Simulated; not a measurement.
# RbCl (001) on TaC(001): work function and capacitance, part 5 of 5

Wanted: Δφ, ε and EOT of RbCl (001) on TaC(001).

Plane-wave DFT, PBEsol-D3(BJ), built-in PAW.

So far, work function, upper face (eV): step 2 (the bare metal) 3.83; step 3 (18 atoms, units 1) 1.58; step 6 (20 atoms, units 2) 2.12; step 9 (22 atoms, units 3) 1.88; step 12 (26 atoms, units 5) 1.95.

### 16. The same run with other settings

This step: plane-wave DFT, PBEsol-D3(BJ), built-in PAW.

System of this step: 1 unit of RbCl (001) on TaC(001). The cell holds 18 atoms: 8 Ta, 8 C, 1 Rb and 1 Cl. Cell: a = 4.653 Å, b = 4.653 Å, c = 27.323 Å, α = 90.0°, β = 90.0°, γ = 90.0°. Regions: metal, 16 atoms (8 Ta and 8 C); film, 2 atoms (1 Rb and 1 Cl). Vacuum lies along c.

A run with a changed input: it repeats the earlier run at 0.1 V/Å, 1 unit with scf.lower_state_search to off, scf.occupations.method from fermi_dirac to methfessel_paxton and scf.occupations.width from 0.1 to 0.2.

The input, input.yaml:

```yaml
crystal:
  lattice:
    - [4.65276262, 0.0, 0.0]
    - [0.0, 4.65276262, 0.0]
    - [0.0, 0.0, 27.323333961]
  atoms:
    - { symbol: Ta, position: [0.0, 0.5, 0.3293887932] }
    - { symbol: Ta, position: [0.5, 0.0, 0.3293887932] }
    - { symbol: C, position: [0.0, 0.0, 0.3293887932] }
    - { symbol: C, position: [0.5, 0.5, 0.3293887932] }
    - { symbol: Ta, position: [0.0, 0.0, 0.4082875832] }
    - { symbol: Ta, position: [0.5, 0.5, 0.4082875832] }
    - { symbol: C, position: [0.0, 0.5, 0.4082875832] }
    - { symbol: C, position: [0.5, 0.0, 0.4082875832] }
    - { symbol: Ta, position: [0.0, 0.5, 0.4862471686] }
    - { symbol: Ta, position: [0.5, 0.0, 0.4862471686] }
    - { symbol: C, position: [0.0, 0.0, 0.4890130439] }
    - { symbol: C, position: [0.5, 0.5, 0.4878618885] }
    - { symbol: Ta, position: [0.0, 0.0, 0.5649363841] }
    - { symbol: Ta, position: [0.5, 0.5, 0.5608105648] }
    - { symbol: C, position: [0.0, 0.5, 0.5683793501] }
    - { symbol: C, position: [0.5, 0.0, 0.5683793501] }
    - { symbol: Rb, position: [0.5, 0.5, 0.6779393761] }
    - { symbol: Cl, position: [0.0, 0.0, 0.6685121867] }
kpoints:
  mp_grid: { grid: [8, 8, 1] }
hamiltonian:
  xc: pbesol
  dispersion: d3bj
scf:
  occupations: { method: methfessel_paxton, width: 0.2 }
  convergence: { dr2_threshold: 1.0e-10 }
  lower_state_search: "off"
efield:
  axis: 3
  dipole_correction: true
  ramp_position: 0.97
  ramp_width: 0.06
  amplitude: 0.1
output:
  write_potential: true
  write_density: true
  volumetric_format: npy
```

The run is started by

```
$ dft run input.yaml --threads 4 --pin off --max-ram 12288MiB --backend cpu --events-out ev --progress --plain --runs-dir out
```

Numbers of over 12 decimals in the logs are rounded to 6 here.

The log of the run:

```text
[...]
Crystal: 18 atoms, lattice volume = 591.501 Å³
Basis set: ecut = 420 eV, 11531 PW (Γ)
Bands: 94, of which v1, the nominal top of the filled ones, is band 76 counted from 1 (75 counted from 0)
Symmetry: 8 space group operations
[...]
k-points: 15 of 64
[...]
SCF iter   1: F=—  HF=-84733.193258 eV  |F-HF|=—  |Δ(HF+E_count)|=         —  Δρ=8.34e-2  dr2=7.99e1  ethr=3.10e-3  p=0.152 e·Å  D=4.66e-2 V/Å  ΔV_dip=-1.27 eV  dr2_dipole=8.22e-1  V_vac-E_F(+/−)=7.55/6.32 eV  ⟨swp⟩=7.9  Hψ=6915  notcnv=0
[...]
SCF iter  16: F=-84715.619284 eV  HF=-84715.619284 eV  |F-HF|=1.16e-10  |Δ(HF+E_count)|=  8.73e-11  S|Δr|=    0.00e0  Δρ=2.92e-8  dr2=1.39e-11  ethr=1.00e-12  p=0.372 e·Å  D=1.14e-1 V/Å  ΔV_dip=-3.11 eV  dr2_dipole=3.39e-12  V_vac-E_F(+/−)=2.20/2.80 eV  ⟨swp⟩=2.2  Hψ=3262  notcnv=0
SCF 1 converged in 16 iterations: F = -84715.619284 eV  dr2 = 1.39e-11
[...]
SCF converged after 16 iterations
Stability not checked: this state was not tested for a lower state beside it, because cold or Methfessel-Paxton smearing, or corrected tetrahedra, fill the levels in a way that the test cannot read (fill_not_monotonic; see scf.lower_state_search)
Free energy (F): -84715.619284 eV
[...]
Internal energy: -84715.627444 eV  (E = F + TS)
E sigma→0 (E₀):  -84715.621324 eV
Entropy (-TS):   0.008161 eV (0.453 meV/atom)
Fermi energy:    5.041718 eV
Dipole field:    D = 0.113712 V/Å  (p = 0.371706 e·Å, saw-weighted, corrected)
Work function:   not extracted (applied field tilts the vacuum); planar V_es + V_field profile in the machine report
[...]
--- Band table (eV; the first three rows and the last of 15) ---
  k-point 0: bands = [... 72 lower, 3.1532, 3.4318, 3.5402, 4.0264, 4.3677, 4.3677, 5.1801, 5.1801, ... 14 higher]
  k-point 1: bands = [... 72 lower, 3.2918, 3.3866, 3.6504, 3.7869, 3.8212, 4.8400, 4.9373, 5.2422, ... 14 higher]
  k-point 2: bands = [... 72 lower, 3.0538, 3.6635, 4.0674, 4.2375, 4.3888, 5.1317, 5.3490, 5.4329, ... 14 higher]
  k-point 14: bands = [... 72 lower, 5.3799, 5.7727, 5.7727, 6.2032, 6.2302, 6.2535, 6.2535, 6.5642, ... 14 higher]
```

Run time: 61 s. Hardware: 4 threads of Arm Neoverse V1, shared host; peak memory 1.9 GiB.

```csv
quantity,this run,earlier run,difference
dipole along the normal (e·Å),0.3717,0.3722,-5.2e-4
```

The dipole moves by under 0.5 % or 5e-5 e·Å. The run took 16 SCF cycles against 15.

The change did no harm here.

### 17. The same run with other settings: basis.xc_grid = 3 and basis.ecutwfc = "550 eV"

Another changed input: it repeats the earlier run at 0.1 V/Å, 1 unit with basis.xc_grid to 3 and basis.ecutwfc to 550 eV.

Changes to input.yaml since step 16:

```diff
@@ -30,5 +30,4 @@
 scf:
-  occupations: { method: methfessel_paxton, width: 0.2 }
+  occupations: { method: fermi_dirac, width: 0.1 }
   convergence: { dr2_threshold: 1.0e-10 }
-  lower_state_search: "off"
 efield:
@@ -43 +42,4 @@
   volumetric_format: npy
+basis:
+  xc_grid: 3
+  ecutwfc: "550 eV"
```

The log of the run:

```text
[...]
Crystal: 18 atoms, lattice volume = 591.501 Å³
Basis set: ecut = 550 eV, 17289 PW (Γ), exchange–correlation on 108×108×648 points (27 copies of the dense FFT grid, shifted against one another)
Bands: 94, of which v1, the nominal top of the filled ones, is band 76 counted from 1 (75 counted from 0)
Symmetry: 8 space group operations
[...]
k-points: 15 of 64
[...]
SCF iter   1: F=—  HF=-84733.315083 eV  |F-HF|=—  |Δ(HF+E_count)|=         —  Δρ=8.34e-2  dr2=7.94e1  ethr=3.10e-3  p=0.152 e·Å  D=4.65e-2 V/Å  ΔV_dip=-1.27 eV  dr2_dipole=7.96e-1  V_vac-E_F(+/−)=7.56/6.32 eV  ⟨swp⟩=8.6  Hψ=7105  notcnv=0  defer=10
[...]
SCF iter  15: F=-84715.764119 eV  HF=-84715.764119 eV  |F-HF|=8.73e-11  |Δ(HF+E_count)|=   1.02e-9  Δρ=6.74e-8  dr2=8.42e-11  ethr=1.00e-12  p=0.372 e·Å  D=1.14e-1 V/Å  ΔV_dip=-3.11 eV  dr2_dipole=4.45e-11  V_vac-E_F(+/−)=2.24/2.85 eV  ⟨swp⟩=22.2  Hψ=7514  notcnv=0
SCF 1 converged in 15 iterations: F = -84715.764119 eV  dr2 = 8.42e-11
[...]
SCF converged after 15 iterations
Free energy (F): -84715.764119 eV
[...]
Internal energy: -84715.527783 eV  (E = F + TS)
E sigma→0 (E₀):  -84715.645951 eV
Entropy (-TS):   -0.236336 eV (-13.130 meV/atom)
Fermi energy:    5.017418 eV
Dipole field:    D = 0.113873 V/Å  (p = 0.372234 e·Å, saw-weighted, corrected)
Work function:   not extracted (applied field tilts the vacuum); planar V_es + V_field profile in the machine report
[...]
--- Band table (eV; the first three rows and the last of 15) ---
  k-point 0: bands = [... 72 lower, 3.1362, 3.4226, 3.5177, 4.0060, 4.3475, 4.3475, 5.1673, 5.1673, ... 14 higher]
  k-point 1: bands = [... 72 lower, 3.2735, 3.3685, 3.6330, 3.7664, 3.8038, 4.8230, 4.9145, 5.2323, ... 14 higher]
  k-point 2: bands = [... 72 lower, 3.0425, 3.6464, 4.0457, 4.2170, 4.3705, 5.1158, 5.3320, 5.4179, ... 14 higher]
  k-point 14: bands = [... 72 lower, 5.3583, 5.7648, 5.7648, 6.1896, 6.2151, 6.2312, 6.2312, 6.5439, ... 14 higher]
```

The job ended after 1.8 min (4 threads; peak memory 2.8 GiB; 7 min of CPU time).

This step gave:

- energy at zero smearing: -84715.6460 eV
- dipole along the normal: 0.3722 e·Å

```csv
quantity,this run,earlier run,difference
dipole along the normal (e·Å),0.3722,0.3722,3.3e-6
```

The dipole moves by under 0.5 % or 5e-5 e·Å.

### 18. Outcome

```yaml
work_function_of_the_strained_metal: 3.83 eV
work_function_with_1_unit: 1.58 eV
work_function_with_2_units: 2.12 eV
work_function_with_3_units: 1.88 eV
work_function_with_5_units: 1.95 eV
```

In words: The thickest film changes the work function by -1.89 eV, to 1.95 eV; no ε of the film was obtained. The change is set by the first layers and then levels off. A fall is what compression of the metal's electron tail, or electrons passing from film to metal, would give. In some field runs the program warns of electrons in the vacuum, so the response of those films is left out. Film thickness counts from the metal's top layer to the film's top atom, and the fit includes the thinnest film, which has no interior. The metal is strained by 4.3 % against its tabulated lattice to fit the film, and one registry was run.

[Logs are printed without paths, hosts, clocks, repeated set-up lines and the standing remarks that a program may print on its own settings, such as how far it seeks lower states.]

[Hosts, paths, dates, database ids (printed as entryN), source tags and the programs' standing remarks are cut or masked in the printed files.]

[Maps of the electrostatic potential energy from the program leave out the sawtooth potential of an applied field or a dipole correction, so their vacuum need not be flat; planar profiles and work functions include it.]
